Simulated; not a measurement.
# Ag chain started as a strip of triangles: one chain at several levels of theory, part 3 of 4

How many channels does the Ag chain started as a strip of triangles carry, and how sure is the answer?

DFT PBE, plane waves, PAW; relaxation of a chain's period (the session's first sound run).

So far, conductance of the lead as this run defines it (G₀): step 3 (the wire at its relaxed period, level PBE, cutoff 420 eV) 2.00; step 5 (r2SCAN, another cell, cutoff 500 eV) 2.00.

### 7. The wire at its relaxed period, level RPBE, cutoff 420 eV

This step: DFT RPBE, plane waves, PAW; channels and complex bands of a perfect chain.

The channels are counted again under RPBE, at the period that it gave.

input.yaml

```yaml
crystal:
  lattice:
    - [9.0, 0.0, 0.0]
    - [0.0, 7.5, 0.0]
    - [0.0, 0.0, 2.8043300901]
  atoms:
    - { symbol: Ag, position: [0.365485667, 0.5, 0.0] }
    - { symbol: Ag, position: [0.634514333, 0.5, 0.5] }
kpoints:
  mp_grid: { grid: [1, 1, 29] }
  band_path: { path: ["Γ", Z], npoints: 60 }
scf:
  occupations: { method: fermi_dirac, width: 0.05 }
hamiltonian:
  xc: rpbe
output:
  transmission:
    e_range: [-2, 2]
    de: 0.035
    kmesh: [1, 1]
    reduced_basis: true
    leads: [[0, 0]]
  dos: { projected: true, e_range: [-6, 4] }
```

Command:

```
$ dft run input.yaml --threads 4 --pin off --max-ram 8192MiB --backend cpu --events-out ev --progress --plain --runs-dir out
```

Numbers of over 12 decimals in the logs are rounded to 6 here.

Output:

```text
[...]
Crystal: 2 atoms, lattice volume = 189.292 Å³
Basis set: ecut = 420 eV, 3727 PW (Γ)
Bands: 23, of which v1, the nominal top of the filled ones, is band 19 counted from 1 (18 counted from 0)
Symmetry: 8 space group operations
[...]
k-points: 15 of 29
[...]
k-point 14: bands = [... 15 lower, -3.4176, -2.9400, -2.8909, 1.7112, 2.4162, 4.4558, 4.9836, 6.6023]
--- Transmission ---
  basis      : 595 plane waves across, 4 finite elements along
  points     : 1, standing for a mesh of 1 x 1
[...]
crystal 0  : Ag2, at the sites [0, 0], period 2.8043 Å: whole cells are its period
[...]
filled         : 19.1 meV under the level at which it is neutral
    channels       : 2.000000e0 a spin
[...]
[key lines of the parts left out:]
SCF converged after 7 iterations
Free energy (F): -15195.584202 eV
Fermi energy:    -0.284037 eV
```

It took 14 s on 4 threads of Intel Xeon 6975P-C (Granite Rapids), shared host; peak memory 0.7 GiB.

At the computed energy nearest the Fermi level there are 2 channels a spin, and the thermal average gives 2.00 G₀.

### 8. Relaxation of atoms and period

This step: DFT LDA, plane waves, PAW; relaxation of a chain's period.

The relaxation is repeated under another functional. LDA has no gradient terms and tends to overbind, so it marks the short end of the likely bond lengths.

input.yaml

```yaml
crystal:
  lattice:
    - [9.0, 0.0, 0.0]
    - [0.0, 7.5, 0.0]
    - [0.0, 0.0, 2.83765]
  atoms:
    - { symbol: Ag, position: [0.365311111, 0.5, 0.0], spin: 0.5 }
    - { symbol: Ag, position: [0.634688889, 0.5, 0.5], spin: 0.5 }
magnetization:
  spin_polarized: true
kpoints:
  mp_grid: { grid: [1, 1, 29] }
scf:
  occupations: { method: fermi_dirac, width: 0.05 }
hamiltonian:
  xc: lda
relax:
  cell: { fix: [a, b, alpha, beta, gamma] }
  max_steps: 60
```

Output:

```text
[...]
Crystal: 2 atoms, lattice volume = 191.541 Å³
Basis set: ecut = 420 eV, 3755 PW (Γ)
Bands: 24, of which v1, the nominal top of the filled ones, is band 19 counted from 1 (18 counted from 0)
Symmetry: 8 space group operations
[...]
k-points: 15 of 29
[...]
Starting moments: Σ|m| = 1 μB on 2 of 2 sites
[...]
0.000000      -0.172396       0.000000
        0.000000       0.000000      -0.010051
  P = ⅓ Tr σ = -0.0010 GPa (-0.010 kbar)
--- Relaxed structure (5 steps of the walk, 5 accepted, 1 SCFs on fresh bases) ---
[...]
cell:  # Å, volume = 176.9349 Å³
    - [9.0, 0.0, 0.0]
    - [0.0, 7.5, 0.0]
    - [0.0, 0.0, 2.621258]
  atoms:
    - { symbol: Ag, position: [0.371385, 0.5, 0.0] }
    - { symbol: Ag, position: [0.628615, 0.5, 0.5] }
[key lines of the parts left out:]
SCF converged after 6 iterations
Magnetization: -0.0000 μB (19.0000 up, 19.0000 down)
Free energy (F): -14913.375083 eV
Fermi energy:    -0.606427 eV
```

It took 9.2 s on 4 threads; peak memory 0.5 GiB.

Step by step:

| step | energy less that of the first step (eV) | largest force component (eV/Å) | pressure (GPa) | volume (Å³) |
| --- | --- | --- | --- | --- |
| 1 | 0.0000 | 0.8196 | -1.66 | 191.54 |
| 2 | -0.1834 | 0.5884 | 0.15 | 182.21 |
| 3 | -0.2252 | 0.0221 | -0.17 | 178.55 |
| 4 | -0.2272 | 0.0199 | 0.08 | 176.30 |
| 5 | -0.2276 | 0.0014 | 0.00 | 176.93 |
| 6* | -0.2270 | 0.0014 | 0.00 | 176.93 |

Relaxation steps marked * repeat the geometry before them on a plane-wave basis chosen anew for their cell, so energy and pressure can jump there.

The run keeps the 8 symmetry operations that it works with, so distortions that break them were not tested.

| cell as run | before | after | change |
| --- | --- | --- | --- |
| c (Å) | 2.838 | 2.621 | -7.6 % |

The atoms that moved most (Å, along periodic axes as changes of fractional coordinates times the final cell, across vacuum about the mean position):

| atom | dx | dy | dz | length |
| --- | --- | --- | --- | --- |
| Ag1 | 0.055 | 0.000 | 0.000 | 0.055 |
| Ag2 | -0.055 | 0.000 | 0.000 | 0.055 |

The relaxed structure:

```cif
data_structure
_symmetry_space_group_name_H-M 'P 1'
_symmetry_Int_Tables_number 1
_cell_length_a 9.0000
_cell_length_b 7.5000
_cell_length_c 2.6213
_cell_angle_alpha 90.000
_cell_angle_beta 90.000
_cell_angle_gamma 90.000
_cell_volume 176.93
loop_
_atom_site_label
_atom_site_type_symbol
_atom_site_fract_x
_atom_site_fract_y
_atom_site_fract_z
_atom_site_occupancy
Ag1 Ag 0.37138 0.50000 0.00000 1
Ag2 Ag 0.62862 0.50000 0.50000 1
```

The cell's length comes to 2.621 Å, -4.3 % against the first run, with no moment.

The cell shrank by 7.6 % in its periodic edges. From the first step to the last the energy fell by 0.227 eV, across changes of basis, and the largest move was 0.05 Å (Ag1 and 1 other atom alike).

### 9. The wire at its relaxed period, level LDA, cutoff 420 eV

This step: DFT LDA, plane waves, PAW; channels and complex bands of a perfect chain.

The channels are counted again under LDA, at the period that it gave.

input.yaml

```yaml
crystal:
  lattice:
    - [9.0, 0.0, 0.0]
    - [0.0, 7.5, 0.0]
    - [0.0, 0.0, 2.6212582139]
  atoms:
    - { symbol: Ag, position: [0.371384898, 0.5, 0.0] }
    - { symbol: Ag, position: [0.628615102, 0.5, 0.5] }
kpoints:
  mp_grid: { grid: [1, 1, 31] }
  band_path: { path: ["Γ", Z], npoints: 60 }
scf:
  occupations: { method: fermi_dirac, width: 0.05 }
hamiltonian:
  xc: lda
output:
  transmission:
    e_range: [-2, 2]
    de: 0.035
    kmesh: [1, 1]
    reduced_basis: true
    leads: [[0, 0]]
  dos: { projected: true, e_range: [-6, 4] }
```

Output:

```text
[...]
Crystal: 2 atoms, lattice volume = 176.935 Å³
Basis set: ecut = 420 eV, 3483 PW (Γ)
Bands: 23, of which v1, the nominal top of the filled ones, is band 19 counted from 1 (18 counted from 0)
Symmetry: 8 space group operations
[...]
k-points: 16 of 31
[...]
k-point 15: bands = [... 15 lower, -3.6591, -3.0293, -2.9734, 1.7689, 2.4495, 5.0672, 5.5392, 6.8979]
--- Transmission ---
  basis      : 595 plane waves across, 4 finite elements along
  points     : 1, standing for a mesh of 1 x 1
[...]
crystal 0  : Ag2, at the sites [0, 0], period 2.6213 Å: whole cells are its period
[...]
filled         : 38.4 meV over the level at which it is neutral
    channels       : 2.000000e0 a spin
[...]
[key lines of the parts left out:]
SCF converged after 7 iterations
Free energy (F): -14913.378511 eV
Fermi energy:    -0.578765 eV
```

It took 17 s on 4 threads; peak memory 0.73 GiB.

Table of open channels of the lead, one spin by energy, zero at the Fermi level:

| energy (eV) | open channels of the lead, one spin |
| --- | --- |
| -2.000 | 1 |
| -1.790 | 1 |
| -1.615 | 1 |
| -1.405 | 1 |
| -1.195 | 1 |
| -0.985 | 1 |
| -0.810 | 1 |
| -0.600 | 1 |
| -0.390 | 2 |
| -0.215 | 2 |
| -0.005 | 2 |
| 0.205 | 2 |
| 0.415 | 2 |
| 0.590 | 2 |
| 0.800 | 2 |
| 1.010 | 2 |
| 1.185 | 2 |
| 1.395 | 2 |
| 1.605 | 2 |
| 1.815 | 3 |

At the computed energy nearest the Fermi level there are 2 channels a spin, and the thermal average gives 2.00 G₀.

### 10. The series together

Times are for 4 threads of Intel Xeon 6975P-C (Granite Rapids), shared host. Results by setting:

| no. | level | conductance of the lead as this run defines it (G₀) | time | memory (GiB) |
| --- | --- | --- | --- | --- |
| 1 | PBE | 2.000 | 17 s | 0.76 |
| 2 | r2SCAN | 2.000 | 13 s | 1.0 |
| 3 | RPBE | 2.000 | 14 s | 0.7 |
| 4 | LDA | 2.000 | 17 s | 0.73 |

### 11. Relaxing the period, cutoff 960 eV

This step: DFT PBE, plane waves, norm-conserving; relaxation of a chain's period.

The same functional on other atomic datasets tests how far the result hangs on the treatment of the cores. Against the first PBE run of this kind, the cutoff is 960 eV against 420.

input.yaml

```yaml
crystal:
  lattice:
    - [9.0, 0.0, 0.0]
    - [0.0, 7.5, 0.0]
    - [0.0, 0.0, 2.83765]
  atoms:
    - { symbol: Ag, position: [0.365311111, 0.5, 0.0], spin: 0.5 }
    - { symbol: Ag, position: [0.634688889, 0.5, 0.5], spin: 0.5 }
magnetization:
  spin_polarized: true
kpoints:
  mp_grid: { grid: [1, 1, 29] }
scf:
  occupations: { method: fermi_dirac, width: 0.05 }
hamiltonian:
  xc: pbe
  pseudopotentials: { kind: nc }
relax:
  cell: { fix: [a, b, alpha, beta, gamma] }
  max_steps: 60
```

Output:

```text
[...]
Crystal: 2 atoms, lattice volume = 191.541 Å³
Basis set: ecut = 960 eV, 12935 PW (Γ), exchange–correlation on 192×160×60 points (8 copies of the dense FFT grid, shifted against one another)
Bands: 24, of which v1, the nominal top of the filled ones, is band 19 counted from 1 (18 counted from 0)
Symmetry: 8 space group operations
[...]
0.000000      -0.184799       0.000000
        0.000000       0.000000       0.008687
  P = ⅓ Tr σ = 0.0024 GPa (0.024 kbar)
--- Relaxed structure (4 steps of the walk, 4 accepted, 1 SCFs on fresh bases) ---
[...]
cell:  # Å, volume = 184.9813 Å³
    - [9.0, 0.0, 0.0]
    - [0.0, 7.5, 0.0]
    - [0.0, 0.0, 2.740463]
  atoms:
    - { symbol: Ag, position: [0.367031, 0.5, 0.0] }
    - { symbol: Ag, position: [0.632969, 0.5, 0.5] }
[key lines of the parts left out:]
SCF converged after 5 iterations
Magnetization: 0.0000 μB (19.0000 up, 19.0000 down)
Free energy (F): -8428.030878 eV
Fermi energy:    -0.363056 eV
```

The job ended after 25 s (4 threads; peak memory 0.98 GiB; 91 s of CPU time).

The cell's length comes to 2.740 Å, +0.0 % against the first run, with no moment.

### 12. The relaxed wire

This step: DFT PBE, plane waves, PAW; relaxation of a chain's period.

No moment formed, so a run without spin should agree; this checks it and saves time.

input.yaml, the sections that differ from step 11:

```yaml
crystal:
  lattice:
    - [9.0, 0.0, 0.0]
    - [0.0, 7.5, 0.0]
    - [0.0, 0.0, 2.83765]
  atoms:
    - { symbol: Ag, position: [0.365311111, 0.5, 0.0] }
    - { symbol: Ag, position: [0.634688889, 0.5, 0.5] }
hamiltonian:
  xc: pbe
# kpoints, scf, relax: as in step 11
# magnetization: removed
```

Output:

```text
[...]
Crystal: 2 atoms, lattice volume = 191.541 Å³
Basis set: ecut = 420 eV, 3755 PW (Γ), exchange–correlation on 128×108×40 points (8 copies of the dense FFT grid, shifted against one another)
Bands: 23, of which v1, the nominal top of the filled ones, is band 19 counted from 1 (18 counted from 0)
Symmetry: 8 space group operations
[...]
k-points: 15 of 29
[...]
0.183351       0.000000       0.000000
        0.000000      -0.185180       0.000000
        0.000000       0.000000       0.007974
  P = ⅓ Tr σ = 0.0020 GPa (0.020 kbar)
--- Relaxed structure (4 steps of the walk, 4 accepted, 1 SCFs on fresh bases) ---
[...]
cell:  # Å, volume = 184.9556 Å³
    - [9.0, 0.0, 0.0]
    - [0.0, 7.5, 0.0]
    - [0.0, 0.0, 2.740083]
  atoms:
    - { symbol: Ag, position: [0.367041, 0.5, 0.0] }
    - { symbol: Ag, position: [0.632959, 0.5, 0.5] }
[key lines of the parts left out:]
SCF converged after 7 iterations
Free energy (F): -15179.137800 eV
Fermi energy:    -0.382495 eV
```

Run time: 3.3 s. Hardware: 4 threads; peak memory 0.49 GiB; 11 s of CPU time.

The cell's length comes to 2.740 Å, -0.0 % against the first run, with spin left out.

### 13. Side by side

Times are for 4 threads of Intel Xeon 6975P-C (Granite Rapids), shared host. The series side by side:

| no. | level | cell length along the wire (Å) | time | memory (GiB) |
| --- | --- | --- | --- | --- |
| 1 | PBE | 2.740 | 8.9 s | 0.55 |
| 2 | r2SCAN | 2.692 | 28 s | 1.0 |
| 3 | RPBE | 2.804 | 6.5 s | 0.53 |
| 4 | LDA | 2.621 | 9.2 s | 0.5 |
| 5 | PBE, NC files | 2.740 | 25 s | 0.98 |
| 6 | PBE, no spin | 2.740 | 3.3 s | 0.49 |

### 14. Two-component spinors

This step: DFT PBE, plane waves, fully relativistic PAW; channels of a perfect chain with spin-orbit coupling.

Spin-orbit coupling mixes the spins and splits bands that cross or touch without it, so it can open or close channels. Fully relativistic datasets take the place of the scalar ones. The window is narrow, since spinor matrices are twice as large.

input.yaml

```yaml
crystal:
  lattice:
    - [9.0, 0.0, 0.0]
    - [0.0, 7.5, 0.0]
    - [0.0, 0.0, 2.7400862834]
  atoms:
    - { symbol: Ag, position: [0.367040534, 0.5, 0.0] }
    - { symbol: Ag, position: [0.632959466, 0.5, 0.5] }
kpoints:
  mp_grid: { grid: [1, 1, 30] }
  band_path: { path: ["Γ", Z], npoints: 60 }
scf:
  occupations: { method: fermi_dirac, width: 0.05 }
hamiltonian:
  xc: pbe
  pseudopotentials: { kind: paw_fr }
output:
  transmission:
    e_range: [-0.42, 0.42]
    de: 0.035
    kmesh: [1, 1]
    reduced_basis: false
    leads: [[0, 0]]
magnetization:
  noncollinear: true
  spin_orbit: true
```

Output:

```text
[...]
non-collinear run that drives no moment, with spin-orbit: no starting moment large enough to seed its density (crystal.atoms[].spin), no starting occupations that ask for one, no magnetisation constraint and no magnetic field, so the semilocal B_xc is pinned to zero
Crystal: 2 atoms, lattice volume = 184.956 Å³
Basis set: ecut = 420 eV, 3663 PW (Γ)
Bands: 46, of which v1, the nominal top of the filled ones, is band 38 counted from 1 (37 counted from 0)
Symmetry: 8 space group operations + 8 with time reversal
[...]
k-points: 16 of 30
Projection manifold: j_resolved (fully-relativistic pseudo-atomic orbitals)
[...]
SCF iter   1: F=—  HF=-15184.017607 eV  |F-HF|=—  |Δ(HF+E_count)|=         —  Δρ=1.70e-2  dr2=7.38e-1  dr2_m=0.00e0 (ungated)  ethr=1.78e-3  |M|=0.00e0 ∫|m|=0.00e0 μB  |m|>n=0.0e0 m-floor=0.0e0 τ_xc=0.0e0  β_m=1.00  ⟨swp⟩=1.6  Hψ=2437  notcnv=0
[...]
spin=Noncollinear: LDOS preconditioning applied to the charge; magnetization (m_x, m_y, m_z) channels mix plain (no charge-response kernel on spin).
SCF iter   2: F=—  HF=-15184.161087 eV  |F-HF|=—  |Δ(HF+E_count)|=   1.43e-1  Δρ=2.44e-2  dr2=1.11e0  dr2_m=0.00e0 (ungated)  ethr=1.78e-3  |M|=0.00e0 ∫|m|=0.00e0 μB  |m|>n=0.0e0 m-floor=0.0e0 τ_xc=0.0e0  β_m=0.58  ⟨swp⟩=3.5  Hψ=937  notcnv=0
[...]
SCF iter   8: F=-15183.834891 eV  HF=-15183.834891 eV  |F-HF|=9.93e-9  |Δ(HF+E_count)|=   2.41e-7  Δρ=3.82e-6  dr2=1.72e-8  dr2_m=0.00e0 (ungated)  ethr=2.63e-10  |M|=0.00e0 ∫|m|=0.00e0 μB  |m|>n=0.0e0 m-floor=0.0e0 τ_xc=0.0e0  ⟨swp⟩=9.6  Hψ=1158  notcnv=0
SCF 1 converged in 8 iterations: F = -15183.834891 eV  dr2 = 1.72e-8
[...]
transmission: 4 of 4 steps passed
SCF converged after 8 iterations
Magnetization: |M| = 0.0000 μB,  M = (+0.0000, +0.0000, +0.0000) μB
Absolute magnetization: 0.0000 μB (∫|m|)
  site 0: m = (+0.0000, +0.0000, +0.0000) μB, |m| = 0.0000 μB  (R = 1.13 Å)
  site 1: m = (+0.0000, +0.0000, +0.0000) μB, |m| = 0.0000 μB  (R = 1.13 Å)
Free energy (F): -15183.834891 eV
[...]
Internal energy: -15183.827761 eV  (E = F + TS)
E sigma→0 (E₀):  -15183.831326 eV
Entropy (-TS):   -0.007129 eV (-3.565 meV/atom)
Fermi energy:    -0.372916 eV
[...]
--- Band table (eV; the first three rows and the last of 16) ---
  k-point 0: bands = [... 34 lower, -2.9912, -2.9912, -2.7294, -2.7294, -0.6743, -0.6743, 1.5255, 1.5255, ... 4 higher]
  k-point 1: bands = [... 34 lower, -3.0090, -3.0090, -2.7402, -2.7402, -0.6496, -0.6496, 1.5615, 1.5615, ... 4 higher]
  k-point 2: bands = [... 34 lower, -3.0585, -3.0585, -2.7640, -2.7640, -0.5765, -0.5765, 1.6676, 1.6676, ... 4 higher]
  k-point 15: bands = [... 34 lower, -2.8800, -2.8800, 2.0943, 2.0943, 2.0943, 2.0943, 4.9015, 4.9015, ... 4 higher]
--- Transmission ---
  basis      : 595 plane waves across, 4 finite elements along
  points     : 1, standing for a mesh of 1 x 1
[...]
crystal 0  : Ag2, at the sites [0, 0], period 2.7401 Å: whole cells are its period
[...]
filled         : 2.9 meV over the level at which it is neutral
    channels       : 4.000000e0 of both spins
[...]
```

The job ended after 4.5 min (4 threads; peak memory 4.4 GiB).

Numbers from this step:

| Property | Result |
| --- | --- |
| energy at zero smearing | -15183.8313 eV |
| channels at the energy nearest the Fermi level, both spins | 4 |

Table of open channels of the lead, both spins by energy, zero at the Fermi level:

| energy (eV) | open channels of the lead, both spins |
| --- | --- |
| -0.420 | 2 |
| -0.385 | 2 |
| -0.350 | 2 |
| -0.315 | 2 |
| -0.280 | 4 |
| -0.245 | 4 |
| -0.210 | 4 |
| -0.175 | 4 |
| -0.140 | 4 |
| -0.105 | 4 |
| -0.070 | 4 |
| -0.035 | 4 |
| 0.000 | 4 |
| 0.035 | 4 |
| 0.070 | 4 |
| 0.105 | 4 |
| 0.140 | 4 |
| 0.175 | 4 |
| 0.210 | 4 |
| 0.245 | 4 |
| 0.280 | 4 |
| 0.315 | 4 |
| 0.350 | 4 |
| 0.385 | 4 |
| 0.420 | 4 |

The slowest values at each energy, most degenerate partners merged, listed up to 1.5 1/Å. Im kz of the slowest decaying states against energy, zero at the Fermi level:

| energy (eV) | decay 1 (Å⁻¹) | decay 2 (Å⁻¹) | decay 3 (Å⁻¹) | decay 4 (Å⁻¹) |
| --- | --- | --- | --- | --- |
| -0.420 | 0.166 | 0.443 | 0.474 | 0.644 |
| -0.350 | 0.107 | 0.442 | 0.472 | 0.647 |
| -0.315 | 0.0566 | 0.441 | 0.471 | 0.648 |
| -0.245 | 0.440 | 0.469 | 0.650 | 0.708 |
| -0.175 | 0.438 | 0.467 | 0.652 | 0.716 |
| -0.105 | 0.436 | 0.464 | 0.653 | 0.724 |
| -0.070 | 0.435 | 0.462 | 0.654 | 0.728 |
| 0.000 | 0.432 | 0.458 | 0.655 | 0.736 |
| 0.070 | 0.429 | 0.454 | 0.656 | 0.744 |
| 0.105 | 0.427 | 0.452 | 0.657 | 0.747 |
| 0.175 | 0.424 | 0.447 | 0.657 | 0.755 |
| 0.245 | 0.419 | 0.442 | 0.658 | 0.762 |
| 0.315 | 0.415 | 0.436 | 0.658 | 0.769 |
| 0.350 | 0.412 | 0.433 | 0.658 | 0.772 |
| 0.420 | 0.407 | 0.427 | 0.658 | 0.779 |

The electronic bands at the labelled points (eV, zero at the Fermi level):

| point | band 37 | band 38 | band 39 | band 40 | band 41 | band 42 | band 43 | band 44 |
| --- | --- | --- | --- | --- | --- | --- | --- | --- |
| Γ | -2.36 | -2.36 | -0.30 | -0.30 | 1.90 | 1.90 | 1.94 | 1.94 |
| halfway | -1.84 | -1.84 | 0.96 | 0.96 | 3.61 | 3.61 | 3.69 | 3.69 |
| Z | 2.47 | 2.47 | 2.47 | 2.47 | 5.27 | 5.27 | 5.27 | 5.27 |

At the computed energy nearest the Fermi level there are 4 spinor channels, and the thermal average gives 2.00 G₀.

(Part 3 of 4 ends here.)

[Logs are printed without paths, hosts, clocks, repeated set-up lines and the standing remarks that a program may print on its own settings, such as how far it seeks lower states.]

[Hosts, paths, dates, database ids (printed as entryN), source tags and the programs' standing remarks are cut or masked in the printed files.]
